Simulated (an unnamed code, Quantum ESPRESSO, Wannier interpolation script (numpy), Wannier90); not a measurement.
# 2H MoTe2 monolayer: spin Hall conductivity from Wannier functions

Aim: the intrinsic spin Hall conductivity of 2H MoTe2 monolayer and its change with filling.

Calculated with the unnamed code; PBE, plane waves, spinors with spin–orbit coupling; Wannier interpolation.

Report form: the programs' logs are mostly left out.

## 1. The starting structure

The cell holds 3 atoms: 1 Mo and 2 Te. Cell: a = 3.720 Å, b = 3.720 Å, c = 16.780 Å, α = 90.0°, β = 90.0°, γ = 120.0°. own sheet built from covalent radii, 13 A of vacuum; start for a relaxation. Vacuum lies along c.

 

## 2. Coarse relaxation

The built sheet is only a guess, so atoms and in-plane cell are relaxed first, cheaply: no spin–orbit coupling and a coarse mesh. The height of the cell is held.

Input file input.yaml:

```yaml
crystal:
  lattice:
    - [3.72008, 0.0, 0.0]
    - [-1.86004, 3.221684, 0.0]
    - [0.0, 0.0, 16.78]
  atoms:
    - { symbol: Mo, position: [0.0, 0.0, 0.5] }
    - { symbol: Te, position: [0.33333333, 0.66666667, 0.61269172] }
    - { symbol: Te, position: [0.33333333, 0.66666667, 0.38730828] }
kpoints:
  mp_grid: { grid: [5, 5, 1] }
scf:
  occupations: { method: fermi_dirac, width: 0.05 }
  max_iter: 100
hamiltonian:
  xc: pbe
relax:
  adjacent_minimum: "off"
  f_tol: 0.05
  max_steps: 40
  cell: { fix: [c, alpha, beta] }
```

The run is started by

```
$ dft run input.yaml --threads 4 --pin off --max-ram 10240MiB --backend cpu --events-out ev --progress --plain --runs-dir out
```

It took 4.7 s on 4 threads of Intel Xeon Platinum 8488C (Sapphire Rapids), shared host; peak memory 0.53 GiB.

Relaxation path:

| step | energy less that of the first step (eV) | largest force component (eV/Å) | pressure (GPa) | volume (Å³) |
| --- | --- | --- | --- | --- |
| 1 | 0.0000 | 1.5094 | -4.00 | 201.11 |
| 2 | -0.2289 | 1.1590 | 0.96 | 193.35 |
| 3 | -0.3560 | 0.1784 | -0.09 | 181.80 |
| 4 | -0.3607 | 0.0261 | -0.06 | 184.08 |
| 5 | -0.3607 | 0.0033 | 0.01 | 183.91 |
| 6* | -0.3595 | 0.0036 | 0.01 | 183.91 |

Relaxation steps marked * repeat the geometry before them on a plane-wave basis chosen anew for their cell, so energy and pressure can jump there.

The run keeps the 12 symmetry operations that it works with, so distortions that break them were not tested.

| cell as run | before | after | change |
| --- | --- | --- | --- |
| a (Å) | 3.720 | 3.558 | -4.4 % |
| b (Å) | 3.720 | 3.558 | -4.4 % |

The atoms that moved most (Å, along periodic axes as changes of fractional coordinates times the final cell, across vacuum about the mean position):

| atom | dx | dy | dz | length |
| --- | --- | --- | --- | --- |
| Te3 | 0.000 | 0.000 | 0.084 | 0.084 |
| Te2 | 0.000 | 0.000 | -0.084 | 0.084 |

The relaxed structure:

```xyz
3
Lattice="3.5575 0.0000 0.0000 -1.7788 3.0809 0.0000 0.0000 0.0000 16.7800" Properties=species:S:1:pos:R:3
Mo    0.0000    0.0000    8.3900
Te    0.0000    2.0539   10.1965
Te    0.0000    2.0539    6.5835
```

## 3. Relaxation

A finer mesh and a tighter force limit carry the relaxation on; a new start also renews the basis for the changed cell.

Input file input.yaml:

```yaml
crystal:
  lattice:
    - [3.557503031, 0.0, 0.0]
    - [-1.7787515155, 3.0808879989, 0.0]
    - [0.0, 0.0, 16.78]
  atoms:
    - { symbol: Mo, position: [0.0, 0.0, 0.5] }
    - { symbol: Te, position: [0.3333333333, 0.6666666667, 0.6076575196] }
    - { symbol: Te, position: [0.3333333333, 0.6666666667, 0.3923424804] }
kpoints:
  mp_grid: { grid: [8, 8, 1] }
scf:
  occupations: { method: fermi_dirac, width: 0.05 }
  max_iter: 100
hamiltonian:
  xc: pbe
relax:
  adjacent_minimum: "off"
  f_tol: 0.01
  max_steps: 60
  cell: { fix: [c, alpha, beta] }
```

Wall time 1.8 s (4 threads); peak memory 0.53 GiB; 6 s of CPU time.

Little changed from the start: no atom moved by 0.005 Å and no cell edge by 0.1 %.

The relaxations use PAW potentials, the runs below norm-conserving ones.

## 4. The state with spin–orbit coupling

Without spin–orbit coupling the spin Hall conductivity of a non-magnetic crystal vanishes, so the run uses two-component states. It also sets the energy scale for the windows of the Wannier step. A path through the zone is solved too, as a test for the model.

Input file input.yaml:

```yaml
crystal:
  lattice:
    - [3.557503031, 0.0, 0.0]
    - [-1.7787515155, 3.0808879989, 0.0]
    - [0.0, 0.0, 16.78]
  atoms:
    - { symbol: Mo, position: [0.0, 0.0, 0.5] }
    - { symbol: Te, position: [0.3333333333, 0.6666666667, 0.6076575196] }
    - { symbol: Te, position: [0.3333333333, 0.6666666667, 0.3923424804] }
kpoints:
  mp_grid: { grid: [7, 7, 1] }
  band_path:
    path:
      - [0.0, 0.0, 0.0]
      - [0.5, 0.0, 0.0]
      - [0.3333333333, 0.3333333333, 0.0]
      - [0.0, 0.0, 0.0]
    npoints: 15
scf:
  occupations: { method: fermi_dirac, width: 0.05 }
  n_extra_bands: 12
  max_iter: 120
hamiltonian:
  xc: pbe
  pseudopotentials: { kind: nc_fr }
magnetization:
  noncollinear: true
  spin_orbit: true
basis:
  ecutwfc: 870.0
output:
  write_bands: true
  eigenvalues: true
checkpoint:
  write: ck
```

Wall time 45 s (4 threads); peak memory 2.4 GiB.

Read from the output:

* Fermi energy: 2.841 eV
* gap, the smaller of mesh and path: 0.938 eV

The run, held to time reversal, converged; its Fermi energy lies at 2.84 eV on this program's zero.

The cutoff lies under the one recommended for these potentials, to save time; total energies need not be converged at it.

## 5. Topological invariants

The run restarts from the converged density, follows the filled states over planes of the zone, and reads parities where the symmetry of the state allows it.

input.yaml, the sections that differ from step 4:

```yaml
kpoints:
  mp_grid: { grid: [7, 7, 1] }
checkpoint:
  read: ck
output:
  topological_invariants: true
# crystal, scf, hamiltonian, magnetization, basis: as in step 4
```

The job ended after 39 s (4 threads; peak memory 2.1 GiB).

Planes of the zone:

| normal | place | result |
| --- | --- | --- |
| b3 | centre | ν = 0 |

The Z₂ index is 0: no edge states are protected by time reversal.

## 6. Wannier functions

Hall sums need up to millions of k-points, far too many to solve directly. Wannier functions carry the Hamiltonian from a coarse mesh to any point. States in the frozen window are kept exactly on the mesh, and the wide outer window gives the s and p orbitals states to project on.

Trial orbitals: Mo 5s, Mo 4d, Te 5s and Te 5p (28 spinor functions). The windows are counted from the Fermi energy of the run before: outer to 10.3 eV above it, frozen to 3.0 eV.

input.yaml, as its differences from that of step 5:

```diff
@@ -25,3 +25,12 @@
   read: ck
+  post_process_only: true
 output:
-  topological_invariants: true
+  wannier:
+    kmesh: [5, 5, 1]
+    projections:
+      - { species: Mo, l: s, shell: 5 }
+      - { species: Mo, l: d, shell: 4 }
+      - { species: Te, l: s, shell: 5 }
+      - { species: Te, l: p, shell: 5 }
+    seedname: w
+    disentanglement: { window: [-10.41, 13.1], frozen_window: [-10.41, 5.87] }
```

It took 43 s on 4 threads; peak memory 1.8 GiB.

The run warns that some states missed the solver's threshold; the test on the path below shows whether that reached the model.

The run wrote the overlaps, projections and energies for the next step.

## 7. Sums over the zone

The spin Berry curvature peaks sharply where spin–orbit coupling splits states near the Fermi energy, so the sum is repeated on finer meshes, and a temperature smooths the occupation step.

A script picks the subspace from the projections, lowers the spread by a short descent, and takes spin and orbital operators from the orthonormalised projections. Pairs of states closer than 0.02 eV are damped in the spin and orbital sums (the key broadening serves the optics alone). Meshes are rounded to multiples of the Wannier mesh, and the results are averaged over the point group, which imposes its zeros and equalities. The tops of the windows are set anew from the energies on the Wannier mesh. The cell holds 16.8 Å along the normal, vacuum included. Logs give S/cm of that cell; tables and results give the sheet's conductance, and components with a current or field along the normal have no meaning.

Input file berry.in:

```
seed = w
model = projections
fermi_energy = 2.84121
temperature = 100
threads = 4
meshes = 55 55 1  115 115 1  170 170 1
reduce_mesh = true
outer_window = -10.41 12.52
frozen_window = -10.41 6.27
subspace_iterations = 15
spread_steps = 150
start = atomic
broadening = 0.05
plane = -0.5 -0.5 -0.0  1 0 0  0 1 0
plane_points = 61
bands_file = bands.tsv
path = 0 0 0  0.5 0 0  0.33333333 0.33333333 0  0 0 0
check_window = 1.97
```

The run is started by

```
$ python berry.py berry.in
```

It took 8.3 s on 4 threads; peak memory 0.15 GiB.

The model misses the run's bands near the Fermi energy by more than 50 meV r.m.s. or 400 meV, so its sums are not taken as properties.

Read from the output:

```
least singular value of the projections            : 0.1365
miss along the path near the Fermi energy, r.m.s.  : 0.06327 eV
miss along the path near the Fermi energy, largest : 0.3160 eV
```

## 8. Summary of results

```yaml
hall_conductivities: none obtained
```

**Reading.** No Hall value is taken from this chain: the model missed its limits, as told above.

[Logs and program files are shortened in this print: banners, set-up blocks, solver, clock and traceback lines can be left out without a mark of their own.]

[Logs are printed without paths, hosts, clocks, repeated set-up lines and the standing remarks that a program may print on its own settings, such as how far it seeks lower states.]

[Hosts, paths, dates, database ids (printed as entryN), source tags and the programs' standing remarks are cut or masked in the printed files.]

[Where a cell is said to come from a database of computed structures, the database is the Materials Project.]

[Lattice constants of own cells that a recipe calls measured were typed without a cited source.]

[This study's Quantum ESPRESSO runs used version 7.5.]
